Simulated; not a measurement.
Records of electronic-structure calculations.

```json
{"subject": "Li2CaO2: relaxing a made-up structure", "lattice_ang": [[3.3596, 0.0, -0.0], [-1.6798, 2.9095, 0.0], [-0.0, 0.0, 5.4728]], "atoms": [["Ca", 1.0, 0.0, 0.0], ["O", 0.6667, 0.3333, 0.2562], ["O", 0.3333, 0.6667, 0.7438], ["Li", 0.6667, 0.3333, 0.6162], ["Li", 0.3333, 0.6667, 0.3838]], "method": "DFT, PBE, plane-wave PAW, files of the set soft_1, scalar-relativistic, no spin, cell and ions relaxed at zero pressure; PAW set soft_1 (and 1 further level or step)", "program": "unnamed code", "settings_of_one_run": "cutoff 420 eV, 9×9×5 k-mesh, Fermi-Dirac occupations, smearing width 0.05 eV, PAW set soft 1", "cost": "2 runs, 6.7 s in all on 4 threads of Arm Neoverse V2, shared host (the runs of this entry)", "results": {"space_group_relaxed": "P-3m1", "conventional_cell": "a = 3.360, b = 3.360, c = 5.473 Å; α = 90.0°, β = 90.0°, γ = 120.0°", "volume_per_atom": "10.70 Å³ (guess 11.06)"}}
```

[Logs are printed without paths, hosts, clocks, repeated set-up lines and the standing remarks that a program may print on its own settings, such as how far it seeks lower states.]

[Hosts, paths, dates, database ids (printed as entryN), source tags and the programs' standing remarks are cut or masked in the printed files.]
